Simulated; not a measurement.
# 4-layer alpha-Al2Se3 ferroelectric layer (AB) in a perpendicular field, part 2 of 2

Aim: how the 4-layer alpha-Al2Se3 ferroelectric layer (AB) screens a field along its normal, and what the field does to its bands. A positive field points along +c.

Plane-wave DFT, PBE-D3(BJ), built-in PAW.

So far. Step 5 (Atoms held, field -0.1 V/Å): The dipole is -0.471 e·Å, -0.244 e·Å from its value without field.

**6. Atoms held, field 0.2 V/Å**

Input file input.yaml:

```yaml
crystal:
  lattice:
    - [3.7378810622, 0.0, 0.0]
    - [-1.8689405311, 3.2370999562, 0.0]
    - [0.0, 0.0, 52.444720609]
  atoms:
    - { symbol: Se, position: [0.0, 0.0, 0.1716092658] }
    - { symbol: Al, position: [0.3333333333, 0.6666666667, 0.193158492] }
    - { symbol: Se, position: [0.3333333333, 0.6666666667, 0.2374191954] }
    - { symbol: Al, position: [0.6666666667, 0.3333333333, 0.2668828577] }
    - { symbol: Se, position: [0.0, 0.0, 0.2906382109] }
    - { symbol: Se, position: [0.6666666667, 0.3333333333, 0.3511349609] }
    - { symbol: Al, position: [0.0, 0.0, 0.3725209914] }
    - { symbol: Se, position: [0.0, 0.0, 0.4168925601] }
    - { symbol: Al, position: [0.3333333333, 0.6666666667, 0.4462269247] }
    - { symbol: Se, position: [0.6666666667, 0.3333333333, 0.4700250566] }
    - { symbol: Se, position: [0.0, 0.0, 0.5295609182] }
    - { symbol: Al, position: [0.3333333333, 0.6666666667, 0.5509605464] }
    - { symbol: Se, position: [0.3333333333, 0.6666666667, 0.5953389347] }
    - { symbol: Al, position: [0.6666666667, 0.3333333333, 0.6246605952] }
    - { symbol: Se, position: [0.0, 0.0, 0.648460237] }
    - { symbol: Se, position: [0.6666666667, 0.3333333333, 0.7090263555] }
    - { symbol: Al, position: [0.0, 0.0, 0.7304190587] }
    - { symbol: Se, position: [0.0, 0.0, 0.7748190518] }
    - { symbol: Al, position: [0.3333333333, 0.6666666667, 0.8044070939] }
    - { symbol: Se, position: [0.6666666667, 0.3333333333, 0.8283907342] }
kpoints:
  mp_grid: { grid: [12, 12, 1] }
  band_path:
    path: [[0, 0, 0], [0.5, 0, 0], [0.33333333, 0.33333333, 0], [0, 0, 0]]
    npoints: 16
hamiltonian:
  xc: pbe
  dispersion: d3bj
scf:
  occupations: { method: fermi_dirac, width: 0.02585 }
  convergence: { dr2_threshold: 1.0e-10 }
efield:
  axis: 3
  dipole_correction: true
  ramp_position: 0.97
  ramp_width: 0.06
  amplitude: 0.2
output:
  write_potential: true
  write_density: true
  volumetric_format: npy
```

Started as:

```bash
$ dft run input.yaml --threads 4 --pin off --max-ram 16384MiB --backend cpu --events-out ev --progress --plain --runs-dir out
```

Wall time 4.2 min (4 threads of Arm Neoverse V1, shared host); peak memory 3.3 GiB; 16 min of CPU time.

The dipole is 0.261 e·Å, 0.488 e·Å from its value without field.

**7. Atoms held, field 0.3 V/Å**

input.yaml, as its differences from that of step 6:

```diff
@@ -42,3 +42,3 @@
   ramp_width: 0.06
-  amplitude: 0.2
+  amplitude: 0.3
 output:
```

Elapsed: 4 min, on 4 threads; peak memory 3.3 GiB; 16 min of CPU time.

The dipole is 0.506 e·Å, 0.732 e·Å from its value without field.

**8. Response, atoms held**

This step: plane-wave DFT, PBE-D3(BJ), built-in PAW; response to a field along the normal, atoms held.

The dipoles give the slope, and the difference of two potentials shows where the field is screened.

This step gave:

* equivalent conductor thickness p/(ε₀AE): 36.48 Å
* distance between the outer atoms: 34.44 Å

Table of dipole of the cell by applied field:

```
applied field (V/Å)  dipole of the cell (e·Å)
             -0.100                    -0.471
              0.000                    -0.227
              0.100                    0.0173
              0.200                     0.261
              0.300                     0.506
```

Local field over the applied field, running mean. From the potentials at -0.1 and 0.1 V/Å; running mean over 2.8 Å. Table of local field over applied field by z:

z (Å), local field over applied field and a bar from the least value:
```
        5      0.995 ##############################
        6      0.957 #############################
        7      0.784 ########################
        8      0.480 ###############
        9      0.184 ######
       10      0.055 ##
       11      0.021 #
       12      0.013 #
       13      0.004 #
       14      0.006 #
       15      0.003 
       16      0.003 
       17      0.003 
       18      0.002 
       19      0.001 
       20      0.001 
       21      0.001 
       22      0.001 
       23      0.001 
       24      0.001 
       25      0.002 
       26      0.003 
       27      0.002 
       28      0.001 
       29      0.001 
       30      0.001 
       31      0.001 
       32      0.001 
       33      0.001 
       34      0.001 
       35      0.002 
       36      0.002 
       37      0.001 
       38     -0.004 
       39     -0.013 
       40     -0.007 
       41      0.007 #
       42      0.008 #
       43      0.088 ###
       44      0.339 ##########
       45      0.674 ####################
       46      0.911 ############################
       47      0.987 ##############################
```

Electrons, planar mean, per unit field. Table of induced electron density by z:

```
z (Å)  induced electron density (e/Å³ per V/Å)
    6                                   1.7e-4
    8                                  0.00334
   10                                  -6.4e-4
   12                                  -1.2e-4
   14                                   1.7e-4
   16                                  -4.7e-5
   18                                   1.4e-5
   20                                  -2.7e-6
   22                                  -8.2e-8
   24                                   3.3e-6
   26                                  -1.1e-5
   28                                   4.7e-6
   30                                   1.1e-5
   32                                  -1.4e-5
   34                                  -5.0e-6
   36                                   1.6e-5
   38                                   7.7e-6
   40                                  -4.9e-5
   42                                   7.4e-4
   44                                 -0.00206
   46                                  -3.9e-4
```

By hand: between -0.1 and 0.1 V/Å the dipole changes by 0.4879 e·Å, a slope of 2.439 e·Å²/V. A perfect conductor of thickness t has p = ε₀AEt, so t = 180.95 × 2.439 / 12.100 = 36.48 Å (e/ε₀ = 180.95 V·Å, A in Å²).

The induced dipole is that of a conductor 36.48 Å thick.

**9. Results**

| Property | Result |
| --- | --- |
| gap without field | none |
| work function, upper face | 6.40 eV |
| step between the vacuum levels | 3.39 eV |
| equivalent conductor thickness, atoms held | 36.5 Å |

What this shows: The induced dipole equals that of a perfect conductor 36.48 Å thick, while the outer atoms lie 34.44 Å apart. The two faces differ: the vacuum level above lies 3.39 eV higher than the one below. There is no gap over 0.03 eV, with or without the field. Spin-orbit coupling is left out.

[Logs are printed without paths, hosts, clocks, repeated set-up lines and the standing remarks that a program may print on its own settings, such as how far it seeks lower states.]

[Hosts, paths, dates, database ids (printed as entryN), source tags and the programs' standing remarks are cut or masked in the printed files.]

[Maps of the electrostatic potential energy from the program leave out the sawtooth potential of an applied field or a dipole correction, so their vacuum need not be flat; planar profiles and work functions include it.]
